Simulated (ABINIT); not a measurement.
Entries from a set of simulations; values are calculated unless marked as measured.

### LiCaBr3 (Pm-3m): modes at Γ and the response to a field

It takes space group Pm-3m (No. 221, cubic). The conventional cell has a = 5.475 Å, b = 5.475 Å, c = 5.475 Å, α = 90.00°, β = 90.00°, γ = 90.00°. Nearest to Li lie 12 Br at 3.87 Å. Ca has 6 Br at 2.74 Å nearest. Nearest to Br lie 2 Ca at 2.74 Å. Farther neighbours and most contacts between anions are not listed.

| Property | Result |
| --- | --- |
| method | DFT LDA, scalar-relativistic, plane waves, PseudoDojo norm-conserving pseudopotentials |
| program | ABINIT 10.8.3 |
| settings of one run | cutoff 33 Ha, 4×4×4 k-mesh, nonlocal form spherical harmonics, fixed occupations, q point (0, 0, 0), field response on, tolvrs 1.00e-10 |
| notes | The structure was built from a prototype and need not be the compound’s stable phase. These are harmonic frequencies at zero temperature: anharmonic shifts and linewidths and thermal expansion are left out. |
| space group after relaxation | Pm-3m |
| volume per atom | 32.8 Å³ |
| highest optical zone-centre mode (no LO-TO term) | 247.8 cm⁻¹ |
| lowest optical zone-centre mode | -170.7 cm⁻¹ |
| highest mode moved by the LO-TO term | 294.0 cm⁻¹ |
| mean high-frequency dielectric constant | 3.14 |
| largest Born charge in size (third of the trace) | 2.44 e |
| imaginary optical modes at the zone centre (no q mesh in this session) | yes |

At the LDA level the optical modes of LiCaBr3 (Pm-3m) at the zone centre (no LO-TO term) run from 171i to 248 cm⁻¹, so the structure is a saddle point, with 6 modes beyond 10i cm⁻¹ there. Along the directions run, the highest mode that the macroscopic field moves lies at 294 cm⁻¹.

Measured cost of this study's runs, whether or not they are used above (ABINIT, LDA, LiCaBr3, 5 atoms, k-mesh 4×4×4), on shared hosts:

| run | cutoff | hardware | runs | wall time |
| --- | --- | --- | --- | --- |
| single point | 33 Ha | 4 MPI ranks of Arm Neoverse V2 | 2 | 27 to 30 s each |
| relax cell and atoms | 33 Ha | 4 MPI ranks of Arm Neoverse V2 | 2 | 37 s to 4.7 min each |
| relax cell and atoms | 41 Ha | 4 MPI ranks of Arm Neoverse V2 | 1 | 2 min |
| non-self-consistent bands | 33 Ha | 4 MPI ranks of Arm Neoverse V2 | 1 | 31 s |
| zone-centre linear response | 33 Ha | 4 MPI ranks of Arm Neoverse V2 | 1 | 6.7 min |
| zone-centre analysis | 33 Ha | 1 thread of Arm Neoverse V2 | 1 | 0.52 s |

Each time is that of one step. Some steps read the files of earlier runs, which need not all be listed here.

[Hosts, paths, dates, database ids (printed as entryN), source tags and the programs' standing remarks are cut or masked in the printed files.]
